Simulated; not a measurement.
# Quasiparticle gap of MgI2/MgI2 (1T bilayer)

Wanted: the gap of MgI2/MgI2 (1T bilayer) with a many-body correction, and the time that it takes.

Calculated with an electronic-structure code; PBE, then G0W0 on it, plane waves, PAW.

### Step 1. The structure

The cell holds 6 atoms: 2 Mg and 4 I. Its edges and angles: a = 4.210 Å, b = 4.210 Å, c = 47.000 Å, α = 90.0°, β = 90.0°, γ = 120.0°. Regions: layer 1 (MgI2), 3 atoms (1 Mg and 2 I); layer 2 (MgI2), 3 atoms (1 Mg and 2 I). Vacuum lies along c.

Coordinates:

```cif
data_structure
_symmetry_space_group_name_H-M 'P 1'
_symmetry_Int_Tables_number 1
_cell_length_a 4.2100
_cell_length_b 4.2100
_cell_length_c 47.0000
_cell_angle_alpha 90.000
_cell_angle_beta 90.000
_cell_angle_gamma 120.000
_cell_volume 721.43
loop_
_atom_site_label
_atom_site_type_symbol
_atom_site_fract_x
_atom_site_fract_y
_atom_site_fract_z
_atom_site_occupancy
Mg1 Mg 0.00000 0.00000 0.43043 1
I2 I 0.33333 0.66667 0.46596 1
I3 I 0.66667 0.33333 0.39489 1
Mg4 Mg 0.00000 0.00000 0.56957 1
I5 I 0.66667 0.33333 0.60511 1
I6 I 0.33333 0.66667 0.53404 1
```

The start is a generated structure, not a measured one. At the settings of the band run the largest force is still 0.09 eV/Å. Spin-orbit coupling is left out unless a step names it. The default PAW set here is soft_2. Its files were made with PBE. The Coulomb interaction is cut off across the vacuum.

### Step 2. Relaxation

The structure is relaxed first.

This step: DFT, PBE-D3(BJ), plane waves, PAW.

The input, input.yaml:

```yaml
crystal:
  lattice:
    - [4.21, 0.0, 0.0]
    - [-2.105, 3.6459669499, 0.0]
    - [0.0, 0.0, 47.0]
  atoms:
    - { symbol: Mg, position: [0.0, 0.0, 0.4304255319] }
    - { symbol: I, position: [0.3333333333, 0.6666666667, 0.4659574468] }
    - { symbol: I, position: [0.6666666667, 0.3333333333, 0.3948936171] }
    - { symbol: Mg, position: [0.0, 0.0, 0.5695744681] }
    - { symbol: I, position: [0.6666666667, 0.3333333333, 0.6051063829] }
    - { symbol: I, position: [0.3333333333, 0.6666666667, 0.5340425532] }
  periodic: [true, true, false]
kpoints:
  mp_grid: { grid: [6, 6, 1] }
hamiltonian:
  xc: pbe
  dispersion: d3bj
scf:
  occupations: { method: fermi_dirac, width: 0.02 }
relax:
  f_tol: 0.01
  max_steps: 100
  cell: {}
```

Launch:

```sh
$ dft run input.yaml --threads 4 --pin off --max-ram 17510MiB --backend cpu --events-out ev --progress --plain --runs-dir out
```

Numbers of over 12 decimals in the logs are rounded to 6 here.

What it wrote:

```text
Engine: dft, aarch64-unknown-linux-gnu
Pseudopotentials: kind: paw
Pseudopotential: Mg, paw, valence charge 10, recommended cutoff 420 eV (normal), Mg.paw
Pseudopotential: I, paw, valence charge 17, recommended cutoff 420 eV (normal), I.paw
Functional definition: PBE
  parameter kappa = 0.804
  parameter beta = 0.066725
  exchange = pbe_x(kappa = kappa, mu = beta*pi^2/3)
  correlation = pbe_c(beta = beta)
Crystal: 6 atoms, lattice volume = 721.427 Å³
Basis set: ecut = 420 eV, 13939 PW (Γ), exchange–correlation on 60×60×640 points (8 copies of the dense FFT grid, shifted against one another)
Bands: 53, of which v1, the nominal top of the filled ones, is band 44 counted from 1 (43 counted from 0)
Symmetry: 12 space group operations
Space group: P-6m2 (ITA 187), of the structure as read, at distance tolerance 9.0e-5 Å
k-points: 7 of 36 (time reversal used)
Non-local potential: Mg, projectors of the file, l = 0: 3, l = 1: 2, l = 2: 1
Non-local potential: I, projectors of the file, l = 0: 2, l = 1: 2, l = 2: 2, l = 3: 2
PAW form: soft (Blöchl's): semilocal exchange-correlation on the pseudo side does not see the compensation charge
PAW one-centre angular grid: Mg, 110 points (default); XC on 64 Gauss nodes
PAW one-centre angular grid: I, 590 points (default); XC on 64 Gauss nodes
Initial density: superposition of atomic densities (neutral atoms: chi_scale 0, normalization atom), corrected by the library's trained network
Initial wavefunctions: pseudopotential atomic-orbital guess
Functional: x = pbe(κ = 0.804, μ = 0.219515), c = pbe(β = 0.066725)
SCF iter   1: F=—  HF=-33906.676252 eV  |F-HF|=—  |Δ(HF+E_count)|=         —  Δρ=6.22e-4  dr2=1.09e-2  ethr=1.77e-3  ⟨swp⟩=23.4  Hψ=2670  notcnv=0  defer=4
preconditioner: auto → Resta (q_TF=auto, 1.921 Å⁻¹)  ε∞=1.6  [insulator: Δε(μ)=2.900 eV  Ē_g=9.857 eV  σ=0.020 eV  W_gap=1.00  n_scr=106 (ndim 8)  ℏωp=7.8 eV  f_vac=0.710  D(μ)=0.00/eV (n_scr^D=0)  ε∞_Penn≈1.6  vacuum switching on, ρ_ref=7.0e-3 e/Å³]
SCF iter   2: F=—  HF=-33906.672351 eV  |F-HF|=—  |Δ(HF+E_count)|=   3.90e-3  Δρ=3.37e-4  dr2=2.73e-3  ethr=1.24e-5  ⟨swp⟩=6.0  Hψ=1120  notcnv=0  defer=25
SCF iter   3: F=—  HF=-33906.672142 eV  |F-HF|=—  |Δ(HF+E_count)|=   2.09e-4  Δρ=1.81e-4  dr2=2.88e-4  ethr=3.11e-6  ⟨swp⟩=3.0  Hψ=491  notcnv=0  defer=25
SCF iter   4: F=—  HF=-33906.672430 eV  |F-HF|=—  |Δ(HF+E_count)|=   2.88e-4  Δρ=6.77e-5  dr2=6.12e-5  ethr=3.28e-7  ⟨swp⟩=3.4  Hψ=672  notcnv=0  defer=25
SCF iter   5: F=—  HF=-33906.672297 eV  |F-HF|=—  |Δ(HF+E_count)|=   1.32e-4  Δρ=2.31e-5  dr2=2.90e-6  ethr=6.95e-8  ⟨swp⟩=2.9  Hψ=485  notcnv=0  defer=25
SCF iter   6: F=—  HF=-33906.672303 eV  |F-HF|=—  |Δ(HF+E_count)|=   5.71e-6  Δρ=6.10e-6  dr2=1.94e-7  ethr=3.29e-9  ⟨swp⟩=3.0  Hψ=674  notcnv=0  defer=25
SCF iter   7: F=-33906.672304 eV  HF=-33906.672303 eV  |F-HF|=2.04e-7  |Δ(HF+E_count)|=   1.50e-7  Δρ=1.53e-6  dr2=1.31e-8  ethr=1.14e-10  ⟨swp⟩=7.0  Hψ=1356  notcnv=0
SCF 1 converged in 7 iterations: F = -33906.672304 eV  dr2 = 1.31e-8
  greatest PAW one-centre occupation: 1.000 electrons in one spin orbital (limit 2), on the Mg atom at site 3 (counted from 0), in its partial waves of l = 0
relax step   1: F+E_penalty+E_count = -33906.67230356 eV  Δ(F+E_penalty+E_count) = +0.000e0 eV  max|allowed force component| = 1.489e0 eV/Å  Δτ_max = 0.0000 Å  P = -1.928 N/m  Ω = 721.427 Å³  fix = [c, alpha, beta]  reactions: c -0.000 N/m  (7 SCF iters, dr2 threshold 1.00e-7 eV, accepted)
[...]
relax step   2: F+E_penalty+E_count = -33906.95745030 eV  Δ(F+E_penalty+E_count) = -2.851e-1 eV  max|allowed force component| = 2.676e-1 eV/Å  Δτ_max = 0.1976 Å  P = -0.232 N/m  Ω = 719.055 Å³  energy of the carried Pulay correction = +5.706e-5 eV  fix = [c, alpha, beta]  reactions: c -0.000 N/m  (6 SCF iters, dr2 threshold 6.00e-7 eV, accepted)
[...]
relax step   3: F+E_penalty+E_count = -33907.07841898 eV  Δ(F+E_penalty+E_count) = -1.210e-1 eV  max|allowed force component| = 1.654e-1 eV/Å  Δτ_max = 0.1949 Å  P = -0.648 N/m  Ω = 706.702 Å³  energy of the carried Pulay correction = +3.572e-4 eV  fix = [c, alpha, beta]  reactions: c -0.000 N/m  (7 SCF iters, dr2 threshold 6.00e-7 eV, accepted)
[...]
relax step   4: F+E_penalty+E_count = -33907.12326492 eV  Δ(F+E_penalty+E_count) = -4.485e-2 eV  max|allowed force component| = 1.836e-1 eV/Å  Δτ_max = 0.1459 Å  P = -0.235 N/m  Ω = 693.537 Å³  energy of the carried Pulay correction = +6.828e-4 eV  fix = [c, alpha, beta]  reactions: c -0.000 N/m  (7 SCF iters, dr2 threshold 6.00e-7 eV, accepted)
[...]
relax step   5: F+E_penalty+E_count = -33907.14332875 eV  Δ(F+E_penalty+E_count) = -2.006e-2 eV  max|allowed force component| = 2.414e-2 eV/Å  Δτ_max = 0.1344 Å  P = +0.049 N/m  Ω = 693.511 Å³  energy of the carried Pulay correction = +6.835e-4 eV  fix = [c, alpha, beta]  reactions: c +0.000 N/m  (7 SCF iters, dr2 threshold 6.00e-7 eV, accepted)
[...]
relax step   6: F+E_penalty+E_count = -33907.14401473 eV  Δ(F+E_penalty+E_count) = -6.860e-4 eV  max|allowed force component| = 1.971e-3 eV/Å  Δτ_max = 0.0285 Å  P = -0.024 N/m  Ω = 693.377 Å³  energy of the carried Pulay correction = +6.868e-4 eV  fix = [c, alpha, beta]  reactions: c -0.000 N/m  (7 SCF iters, dr2 threshold 3.64e-8 eV, accepted)
[...]
relax step   7: F+E_penalty+E_count = -33907.14331094 eV  Δ(F+E_penalty+E_count) = +7.038e-4 eV  max|allowed force component| = 2.001e-3 eV/Å  Δτ_max = 0.0000 Å  P = -0.023 N/m  Ω = 693.377 Å³  fix = [c, alpha, beta]  reactions: c -0.000 N/m  stress off target by 2.31e-2 N/m on what of the cell is left free  SCF on the basis re-selected at this cell (its energy is not comparable with the rows above)  (6 SCF iters)
basis re-selected at this cell: Δ(F+E_penalty+E_count) = +7.038e-4 eV, ΔP = +0.001 N/m vs the last step (what re-selecting the basis moved, of the pressure what is left beyond the Pulay correction that the steps carried, after the strain that the cell walked since its last selection, with what the two solves' SCF thresholds leave and, on support functions, any second-order correction that the steps lacked; it is no m [...]
SCF converged after 6 iterations
Free energy (F): -33907.143311 eV
Harris-Foulkes:  -33907.143311 eV  (|F-HF|=5.09e-11)
Internal energy: -33907.143311 eV  (E = F + TS)
E sigma→0 (E₀):  -33907.143311 eV
Fermi energy:    -4.566673 eV
--- Per-component energies (eV) ---
  E_band       = -3232.254337
  E_kinetic    = 907.985531
  E_local      = -348100.646777  (includes V_loc(G=0)·N_el)
  E_nonlocal   = -171.195809
  E_hartree    = 173224.352667
  E_xc         = -570.461976
  E_vxc        = -589.521972  (∫ρ·V_xc dr)
  E_paw        = -19852.630879  (= ΣΔE_a)
  E_vpaw       = -1727.579972  (= ΣTr[D̂ρ^β])
  E_aug_tail   = -0.000071  (compensation charges beyond the density's cutoff)
  E_ewald      = 160657.016040
  E_disp       = -1.562037  (pairwise vdW)
  E_smearing   = -0.000000  (= −TS)
  E_closure    = -0.000000  (closes the sum)
  Σ components = -33907.143311   (vs F -33907.143311, Δ=0.00e0)
--- Forces (eV/Å), atoms counted from 1 ---
  atom   1  Mg     0.00000000    -0.00000000    -0.00200094
  atom   2  I      0.00000000    -0.00000000    -0.00171299
  atom   3  I     -0.00000000     0.00000000    -0.00044880
  atom   4  Mg     0.00000000    -0.00000000     0.00200094
  atom   5  I     -0.00000000     0.00000000     0.00044880
  atom   6  I      0.00000000    -0.00000000     0.00171299
  max |Σ_I F_I| component: 6.51e-19 eV/Å
--- 2D stress c σ (N/m, compression-positive) ---
       -0.023127       0.000000       0.000000
        0.000000      -0.023127       0.000000
        0.000000       0.000000       0.000000
  P = ½ c Tr σ = -0.0231 N/m
--- Relaxed structure (6 steps of the walk, 6 accepted, 1 SCFs on fresh bases) ---
  F+E_penalty+E_count = -33907.14331094 eV   max|allowed force component| = 2.001e-3 eV/Å   (the final SCF, on the basis selected at the relaxed cell)
  cell:  # Å, volume = 693.3771 Å³
    - [4.127343, 0.0, 0.0]
    - [-2.063671, 3.574384, 0.0]
    - [0.0, 0.0, 47.0]
  atoms:
    - { symbol: Mg, position: [0, 0, 0.420163] }
    - { symbol: I, position: [0.333333, 0.666667, 0.455924] }
    - { symbol: I, position: [0.666667, 0.333333, 0.384371] }
    - { symbol: Mg, position: [0, 0, 0.579837] }
    - { symbol: I, position: [0.666667, 0.333333, 0.615629] }
    - { symbol: I, position: [0.333333, 0.666667, 0.544076] }
```

Elapsed: 40 s, on 4 threads of Arm Neoverse V1, shared host; peak memory 1.1 GiB; 2.6 min of CPU time.

Step by step:

```
step  energy less that of the first step (eV)  largest force component (eV/Å)  volume (Å³)
   1                                   0.0000                          1.4894       721.43
   2                                  -0.2851                          0.2676       719.05
   3                                  -0.4061                          0.1654       706.70
   4                                  -0.4510                          0.1836       693.54
   5                                  -0.4710                          0.0241       693.51
   6                                  -0.4717                          0.0020       693.38
  7*                                  -0.4710                          0.0020       693.38
```

Relaxation steps marked * repeat the geometry before them on a plane-wave basis chosen anew for their cell, so energy and pressure can jump there.

Forces are held to the 12 operations that the run works with; a distortion that breaks them can't arise in this run.

```
cell as run  before  after  change
      a (Å)   4.210  4.127  -2.0 %
      b (Å)   4.210  4.127  -2.0 %
```

The atoms that moved most (Å, along periodic axes as changes of fractional coordinates times the final cell, across vacuum about the mean position):

```
atom     dx     dy      dz  length
  I3  0.000  0.000  -0.495   0.495
  I5  0.000  0.000   0.495   0.495
 Mg1  0.000  0.000  -0.482   0.482
 Mg4  0.000  0.000   0.482   0.482
  I6  0.000  0.000   0.472   0.472
  I2  0.000  0.000  -0.472   0.472
```

The relaxed structure:

```xyz
6
Lattice="4.1273 0.0000 0.0000 -2.0637 3.5744 0.0000 0.0000 0.0000 47.0000" Properties=species:S:1:pos:R:3
Mg    0.0000    0.0000   19.7476
I     0.0000    2.3829   21.4284
I     2.0637    1.1915   18.0655
Mg    0.0000    0.0000   27.2524
I     2.0637    1.1915   28.9345
I     0.0000    2.3829   25.5716
```

### Step 3. Bands along the symmetry lines

Levels along a band path and on the mesh show where this functional puts the band edges.

This step: DFT, PBE, plane waves, PAW.

The cell differs from the one that the last finished run ended in (c 47.000 → 44.900 Å).

The input, input.yaml:

```yaml
crystal:
  lattice:
    - [4.1273425794, 0.0, 0.0]
    - [-2.0636712897, 3.5743835239, 0.0]
    - [0.0, 0.0, 44.9]
  atoms:
    - { symbol: Mg, position: [0.0, 0.0, 0.4164287295] }
    - { symbol: I, position: [0.3333333333, 0.6666666667, 0.4538628034] }
    - { symbol: I, position: [0.6666666667, 0.3333333333, 0.3789632776] }
    - { symbol: Mg, position: [0.0, 0.0, 0.5835712705] }
    - { symbol: I, position: [0.6666666667, 0.3333333333, 0.6210367224] }
    - { symbol: I, position: [0.3333333333, 0.6666666667, 0.5461371966] }
  periodic: [true, true, false]
kpoints:
  mp_grid: { grid: [6, 6, 1] }
  band_path:
    path:
      - [0, 0, 0]
      - [0.5, 0, 0]
      - [0.3333333333333, 0.3333333333333, 0]
      - [0, 0, 0]
    npoints: 10
hamiltonian:
  xc: pbe
scf:
  occupations: { method: fermi_dirac, width: 0.02 }
  n_extra_bands: 6
output:
  eigenvalues: true
  forces: true
  stress: true
  write_density: true
  write_potential: true
  elf: true
  volumetric_format: npy
```

What it wrote:

```text
[...]
Crystal: 6 atoms, lattice volume = 662.396 Å³
Basis set: ecut = 420 eV, 12787 PW (Γ), exchange–correlation on 60×60×640 points (8 copies of the dense FFT grid, shifted against one another)
Bands: 50, of which v1, the nominal top of the filled ones, is band 44 counted from 1 (43 counted from 0)
Symmetry: 12 space group operations
[...]
k-points: 7 of 36 (time reversal used)
[...]
SCF iter   1: F=—  HF=-33905.584336 eV  |F-HF|=—  |Δ(HF+E_count)|=         —  Δρ=5.52e-4  dr2=5.57e-3  ethr=1.77e-3  ⟨swp⟩=22.7  Hψ=2417  notcnv=0
[...]
SCF iter   6: F=-33905.581259 eV  HF=-33905.581259 eV  |F-HF|=5.21e-7  |Δ(HF+E_count)|=   3.53e-6  Δρ=2.90e-6  dr2=5.47e-8  ethr=1.14e-10  ⟨swp⟩=25.7  Hψ=3557  notcnv=0
SCF 1 converged in 6 iterations: F = -33905.581259 eV  dr2 = 5.47e-8
[...]
NSCF: frozen V_eff on 31 k-points
WARN: The input density's exchange-correlation potential varies sharply where the density is thin. Do not read a vacuum level from v_tot or v_xc, or from such a field of the output density. On a cell that repeats whose density bears no net charge and no dipole along the vacuum's axis use v_es (v_loc + v_h of the components); under efield.dipole_correction with no amplitude use v_es + v_field, which holds any external [...]
SCF converged after 6 iterations
Free energy (F): -33905.581259 eV
[...]
Internal energy: -33905.581259 eV  (E = F + TS)
E sigma→0 (E₀):  -33905.581259 eV
Fermi energy:    -4.566605 eV
[...]
--- Forces (eV/Å), atoms counted from 1 ---
  atom   1  Mg     0.00000000     0.00000000    -0.01789231
  atom   2  I      0.00000000     0.00000000     0.01398031
  atom   3  I     -0.00000000    -0.00000000    -0.09281540
  atom   4  Mg    -0.00000000     0.00000000     0.01789231
  atom   5  I     -0.00000000    -0.00000000     0.09281540
  atom   6  I     -0.00000000     0.00000000    -0.01398031
  max |Σ_I F_I| component: 2.43e-17 eV/Å
--- 2D stress c σ (N/m, compression-positive) ---
        1.824803       0.000000       0.000000
        0.000000       1.824803       0.000000
        0.000000       0.000000       0.000000
  P = ½ c Tr σ = 1.8248 N/m
--- Band table (eV; the first three rows and the last of 7) ---
  k-point 0: bands = [... 40 lower, -6.3600, -6.3600, -6.3265, -6.3265, -2.3752, -1.9879 (-1.9879°), -1.4325 (-1.4325°), -1.3437 (-1.3437°), ... 2 higher]
  k-point 1: bands = [... 40 lower, -6.8980, -6.7168, -6.4573, -6.4191, -1.6746, -1.4574 (-1.4574°), -0.8951 (-0.8951°), -0.7010 (-0.7011°), ... 2 higher]
  k-point 2: bands = [... 40 lower, -7.1577, -6.7701, -6.7163, -6.6735, -2.3228, -2.1833, -1.0221, -0.6789 (-0.6789°), ... 2 higher]
  k-point 6: bands = [... 40 lower, -7.4390, -7.1954, -7.1440, -6.9081, -2.0621, -1.7986, -0.3062, -0.1533, ... 2 higher]
  ° read free of the cell's end (the report's vacuum.weakly_bound_levels)
```

Run time: 22 s. Hardware: 4 threads; peak memory 1.5 GiB.

Numbers from this step:

```yaml
filled_bands: 44
gap: 3.524 eV
valence_top_at: Γ
conduction_bottom_at: M
least_direct_gap: 3.951 eV
cell_height: 44.90 Å
thickness_between_outer_atoms: 10.87 Å
ionisation_potential_top_face: 6.327 eV
electron_affinity_top_face: 2.803 eV
```

Over mesh and path the gap is 3.524 eV, from k = Γ to k = (0.500, 0.000, 0.000). The least direct gap found is 3.951 eV, at k = Γ. The program's warnings for this run: xc potential rough in thin density.

The electronic bands at the labelled points (eV, zero at the top of the highest nominally filled band):

```
  point  band 41  band 42  band 43  band 44  band 45  band 46  band 47  band 48
      Γ    -0.03    -0.03     0.00     0.00     3.95     4.34     4.89     4.98
halfway    -0.80    -0.40    -0.26    -0.22     4.48     4.58     5.39     5.70
      M    -0.94    -0.59    -0.52    -0.48     3.52     3.71     5.30     5.40
halfway    -0.99    -0.83    -0.82    -0.53     4.04     4.29     5.95     6.06
      K    -1.11    -0.87    -0.82    -0.58     4.26     4.53     6.02     6.17
halfway    -0.82    -0.70    -0.58    -0.32     4.75     4.88     5.82     6.04
      Γ    -0.03    -0.03     0.00     0.00     3.95     4.34     4.89     4.98
```

ELF in the ca plane at fractional y = 0.000, with atoms of Mg within 0.2 Å of it. It is the smooth field of the valence electrons, not physical close to the nuclei.

Ten even steps from '0' (0.00) to '9' (0.75), each cell a mean:
```
00000000000000000000110445301100000000000101
00000000000000000112331132023321000000123330
00000000000000012457775200267765310002467774
00000000000000135789998412589998630015899997
00000000000000247999998522699999840027999997
00000000000000257999998412699999840027999997
00000000000000136899998522699999730026999997
00000000000000013678887311489887520014688986
00000000000000001234553011145543100001245552
00000000000000000001210354202110000000011210
00000000000000000000001534400000000000000002
```
Columns run along c (16.0 Å, from fractional 0.22 to 0.58 of the cell), rows up along a (4.1 Å). Atoms in or near the plane, at fractional coordinates: Mg at (0.42, 0.00).

Valence density in the ca plane at fractional y = 0.000, with atoms of Mg within 0.2 Å of it. It is the smooth field of the valence electrons, not physical close to the nuclei.

Ten steps, logarithmic in the rise over the least value, from '0' (0 e/Å³) to '9' (22 e/Å³), each cell a mean:
```
00000000000000000000001588400000000000000001
00000000000000000000000243100000000000000000
00000000000000000000110000011100000000000110
00000000000000000011111000011110000000011111
00000000000000000011111000011111000000111111
00000000000000000011211000111211000000112211
00000000000000000011111000011111000000011111
00000000000000000001111000011110000000001110
00000000000000000000000111000000000000000000
00000000000000000000000476200000000000000001
00000000000000000000001799500000000000000002
```
Columns run along c (16.0 Å, from fractional 0.22 to 0.58 of the cell), rows up along a (4.1 Å). Atoms in or near the plane, at fractional coordinates: Mg at (0.42, 0.00).

[end of part 1 of 2]

[Paths, hosts, dates, memory and timing lines, banners, echoed tables and standing remarks are left out of the program output.]

[Logs are printed without paths, hosts, clocks, repeated set-up lines and the standing remarks that a program may print on its own settings, such as how far it seeks lower states.]

[Runs of the session that timed out or met a known fault of the program may be left out.]

[Cells called generated may have been cut or substituted from an entry of the Crystallography Open Database or the Materials Project.]

[Hosts, paths, dates, database ids (printed as entryN), source tags and the programs' standing remarks are cut or masked in the printed files.]
